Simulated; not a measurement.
## What other settings do to the phonons of Sn2Ge (model cell, started as cuprite)

Which inputs matter for the phonons of Sn2Ge (model cell, started as cuprite), and which break the run?

Main program and level: unnamed code; DFT LDA, scalar-relativistic, plane waves, PAW.

This is a report of a sequence of runs, with most program output left out.

The structure was built from a prototype and need not be the compound's stable phase.

### 1. Starting point

The structure is cubic, space group Pn-3m (No. 224). Conventional cell: a = 5.876 Å, b = 5.876 Å, c = 5.876 Å, α = 90.00°, β = 90.00°, γ = 90.00°. Nearest to Ge lie 4 Sn at 2.54 Å. Nearest to Sn lie 2 Ge at 2.54 Å. Farther neighbours are not listed.

### 2. Linear response at the zone centre

The cell comes from relaxations at this level that are not shown. The zone centre comes first: it holds the modes that light can see, as far as symmetry allows. No field response is asked, since the mesh shows no gap.

File input.yaml:

```yaml
crystal:
  lattice:
    - [5.87551948, 0.0, 0.0]
    - [0.0, 5.87551948, 0.0]
    - [0.0, 0.0, 5.87551948]
  atoms:
    - { symbol: Ge, position: [0.0, 0.0, 0.0] }
    - { symbol: Ge, position: [0.5, 0.5, 0.5] }
    - { symbol: Sn, position: [0.25, 0.25, 0.25] }
    - { symbol: Sn, position: [0.75, 0.75, 0.25] }
    - { symbol: Sn, position: [0.75, 0.25, 0.75] }
    - { symbol: Sn, position: [0.25, 0.75, 0.75] }
kpoints:
  mp_grid: { grid: [6, 6, 6] }
hamiltonian:
  xc: lda
scf:
  occupations: { method: methfessel_paxton, width: 0.2 }
output:
  eigenvalues: true
phonons:
  method: dfpt
```

On the command line:

```sh
> dft run input.yaml --threads 8 --pin off --max-ram 14336MiB --backend cpu --events-out ev --progress --plain --runs-dir out
```

It took 34 s on 8 threads of Arm Neoverse V2, shared host; peak memory 2.6 GiB; 4.3 min of CPU time.

This step gave:

```
volume per atom                                         : 33.81 Å³
gap on the k-mesh                                       : 0 eV
sum-rule residual before enforcement                    : 4.91e-5 eV/Å²
point group                                             : m-3m
highest optical mode at the zone centre (no LO-TO term) : 253.1 cm⁻¹
lowest optical zone-centre mode                         : -85.07 cm⁻¹
```

Patterns of degenerate modes are one choice out of their space. The modes at Γ (shares of kinetic energy by element, %) (negative means imaginary):

```csv
mode,frequency (cm⁻¹),symmetry,Ge %,Sn %
1,-85.1,T2u,0,100
2,-85.1,T2u,0,100
3,-85.1,T2u,0,100
4,-79.4,Eu,0,100
5,-79.4,Eu,0,100
6,-77.6,T1u,30,70
7,-77.6,T1u,30,70
8,-77.6,T1u,30,70
9,0.0,acoustic,23,77
10,0.0,acoustic,23,77
11,0.0,acoustic,23,77
12,161.8,T2g,100,0
13,161.8,T2g,100,0
14,161.8,T2g,100,0
15,178.1,A2u,0,100
16,253.1,T1u,46,54
17,253.1,T1u,46,54
18,253.1,T1u,46,54
```

Displacements in mode 3 (-85.1 cm⁻¹), the largest set to 1:
```
Ge1  0.00  0.00  0.00
Ge2  0.00  0.00  0.00
Sn3  0.63  0.25 -0.88
Sn4  1.00 -0.12  0.88
Sn5 -1.00 -0.25  0.75
Sn6 -0.63  0.12 -0.75
```

Displacements in mode 17 (253.1 cm⁻¹), the largest set to 1:
```
Ge1  0.00  0.01  1.00
Ge2  0.00  0.01  1.00
Sn3 -0.37 -0.37 -0.31
Sn4  0.36  0.36 -0.30
Sn5 -0.36  0.36 -0.30
Sn6  0.37 -0.37 -0.31
```

Before it was imposed, the acoustic sum rule was missed by 4.9e-5 eV/Å². Small misses are needed for a sound result but don't prove that mesh and cutoff are converged. The lowest optical mode is imaginary, 85.1i cm⁻¹, so the energy falls along it.

### 3. The dispersion

Stability and thermal properties need the whole zone. Linear response on a 2×2×2 q mesh gives force constants as far as a supercell of that size would.

Changes to input.yaml since step 2:

```diff
@@ -22 +22,8 @@
   method: dfpt
+  qmesh: [2, 2, 2]
+  temperatures: { t_max: 1000, t_step: 50 }
+  qpath:
+    path:
+      - [[0.0, 0.0, 0.0], [0.0, 0.5, 0.0], [0.5, 0.5, 0.0], [0.0, 0.0, 0.0], [0.5, 0.5, 0.5], [0.0, 0.5, 0.0]]
+      - [[0.5, 0.5, 0.5], [0.5, 0.5, 0.0]]
+    npoints: 10
```

Run time: 2.5 min. Hardware: 8 threads; peak memory 3.1 GiB.

Numbers from this step:

```
sum-rule residual before enforcement                    : 4.18e-5 eV/Å²
lowest frequency on the path                            : -103.3 cm⁻¹
highest frequency on the path or at a solved wavevector : 256.2 cm⁻¹
lowest mode on the q mesh (acoustic modes at Γ apart)   : -103.3 cm⁻¹
```

Frequencies (cm⁻¹) solved at each irreducible wavevector; negative means imaginary. Frequencies by wavevector, by row:

```csv
q in reciprocal lattice units,star,mode 1,mode 2,mode 3,mode 4,mode 16,mode 17,mode 18
0 0 0,1,-85.1,-85.1,-85.1,-79.4,253.1,253.1,253.1
0 0 -0.5,3,-89.5,-89.5,-80.2,-80.2,230.1,256.2,256.2
0 -0.5 -0.5,3,-88.5,-88.5,-82.4,-82.4,226.3,250.8,250.8
-0.5 -0.5 -0.5,1,-103.3,-103.3,-103.3,-65.3,250.4,250.4,250.4
```

Symmetry leaves 4 wavevectors to solve. The lowest mode among them, the acoustic zeros apart, lies at q = (-0.5, -0.5, -0.5) and is imaginary, 103.3i cm⁻¹, so the energy falls along it.

### 4. Test: SCF threshold 1e-05 eV

The change under test: SCF threshold 1e-05 eV. Left out, the threshold of a response run is 1e-10 eV or tighter, since second derivatives need a tighter ground state than energies do; the typed value is looser. Against the base run the input also has a cap on SCF iterations.

Changes to input.yaml since step 3:

```diff
@@ -18,2 +18,4 @@
   occupations: { method: methfessel_paxton, width: 0.2 }
+  max_iter: 100
+  convergence: { dr2_threshold: 1.0e-05 }
 output:
```

Run time: 3.1 min. Hardware: 8 threads; peak memory 3.1 GiB.

This step gave:

- sum-rule residual before enforcement: 0.03194 eV/Å²
- lowest optical zone-centre mode: -85.09 cm⁻¹

Frequencies (cm⁻¹) solved at each irreducible wavevector; negative means imaginary. Frequencies by wavevector, by row:

```csv
q in reciprocal lattice units,star,mode 1,mode 2,mode 3,mode 4,mode 16,mode 17,mode 18
0 0 0,1,-85.1,-85.1,-85.1,-79.4,253.1,253.1,253.1
0 0 -0.5,3,-89.5,-89.5,-80.2,-80.2,230.2,256.2,256.2
0 -0.5 -0.5,3,-88.6,-88.6,-82.4,-82.4,226.3,250.8,250.8
-0.5 -0.5 -0.5,1,-103.3,-103.3,-103.3,-65.3,250.4,250.4,250.4
```

Patterns of degenerate modes are one choice out of their space. Modes at Γ, with each element's share of the kinetic energy (negative means imaginary):

(Unchanged from step 2.)

With SCF threshold 1e-05 eV the modes on the same q mesh, paired by rank, move by less than 0.1 cm⁻¹.

### 5. Test: Gaussian smearing 0.01 eV

The change under test: Gaussian smearing 0.01 eV. Smearing changes how the states near the Fermi level or the gap screen a displacement.

Changes to input.yaml since step 4:

```diff
@@ -17,5 +17,3 @@
 scf:
-  occupations: { method: methfessel_paxton, width: 0.2 }
-  max_iter: 100
-  convergence: { dr2_threshold: 1.0e-05 }
+  occupations: { method: gaussian, width: 0.01 }
 output:
```

It took 2.5 min on 8 threads; peak memory 3 GiB.

This step gave:

- sum-rule residual before enforcement: 4.18e-5 eV/Å²
- lowest frequency on the path: -102.8 cm⁻¹
- highest frequency on the path or at a solved wavevector: 255.5 cm⁻¹
- highest optical mode at the zone centre (no LO-TO term): 253.3 cm⁻¹
- lowest optical zone-centre mode: -83.57 cm⁻¹
- lowest mode on the q mesh (acoustic modes at Γ apart): -102.8 cm⁻¹

Frequencies (cm⁻¹) solved at each irreducible wavevector; negative means imaginary. Frequencies by wavevector, by row:

```csv
q in reciprocal lattice units,star,mode 1,mode 2,mode 3,mode 4,mode 16,mode 17,mode 18
0 0 0,1,-83.6,-83.6,-83.6,-77.2,253.3,253.3,253.3
0 0 -0.5,3,-90.4,-90.4,-83,-83,229.9,255.5,255.5
0 -0.5 -0.5,3,-86,-86,-81.7,-81.7,224.5,250.7,250.7
-0.5 -0.5 -0.5,1,-102.8,-102.8,-102.8,-64.9,251.2,251.2,251.2
```

Patterns of degenerate modes are one choice out of their space. Modes at Γ, with each element's share of the kinetic energy (negative means imaginary):

```csv
mode,frequency (cm⁻¹),symmetry,Ge %,Sn %
1,-83.6,T2u,0,100
2,-83.6,T2u,0,100
3,-83.6,T2u,0,100
4,-77.2,T1u,30,70
5,-77.2,T1u,30,70
6,-77.2,T1u,30,70
7,-67.7,Eu,0,100
8,-67.7,Eu,0,100
9,0.0,acoustic,23,77
10,0.0,acoustic,23,77
11,0.0,acoustic,23,77
12,167.7,T2g,100,0
13,167.7,T2g,100,0
14,167.7,T2g,100,0
15,178.9,A2u,0,100
16,253.3,T1u,46,54
17,253.3,T1u,46,54
18,253.3,T1u,46,54
```

With Gaussian smearing 0.01 eV the modes on the same q mesh, paired by rank, move by up to 23.3 cm⁻¹.

### 6. Outcome

* highest optical mode at the zone centre (no LO-TO term), base: 253 cm⁻¹
* lowest optical zone-centre mode, base: -85.1 cm⁻¹
* highest optical mode at the zone centre (no LO-TO term), SCF threshold 1e-05 eV: 253 cm⁻¹
* lowest optical zone-centre mode, SCF threshold 1e-05 eV: -85.1 cm⁻¹
* highest optical mode at the zone centre (no LO-TO term), Gaussian smearing 0.01 eV: 253 cm⁻¹
* lowest optical zone-centre mode, Gaussian smearing 0.01 eV: -83.6 cm⁻¹

Of the tests that ran, the largest move (23.3 cm⁻¹) comes with Gaussian smearing 0.01 eV. With SCF threshold 1e-05 eV the modes on the same q mesh, paired by rank, move by less than 0.1 cm⁻¹. With Gaussian smearing 0.01 eV the modes on the same q mesh, paired by rank, move by up to 23.3 cm⁻¹. The base run itself has imaginary modes: it ran to its end, but the structure is not a minimum. With no gap, or one that is small against the smearing, the frequencies hang on the k mesh and the smearing, most of all near Kohn anomalies. Spin-orbit coupling is left out, which can matter for the heavy elements here. The starting cell was built on a prototype and not taken from a measurement, so the phase need not exist. These are harmonic frequencies at zero temperature: anharmonic shifts, linewidths and thermal expansion are left out.

[Logs are printed without paths, hosts, clocks, repeated set-up lines and the standing remarks that a program may print on its own settings, such as how far it seeks lower states.]

[Hosts, paths, dates, database ids (printed as entryN), source tags and the programs' standing remarks are cut or masked in the printed files.]
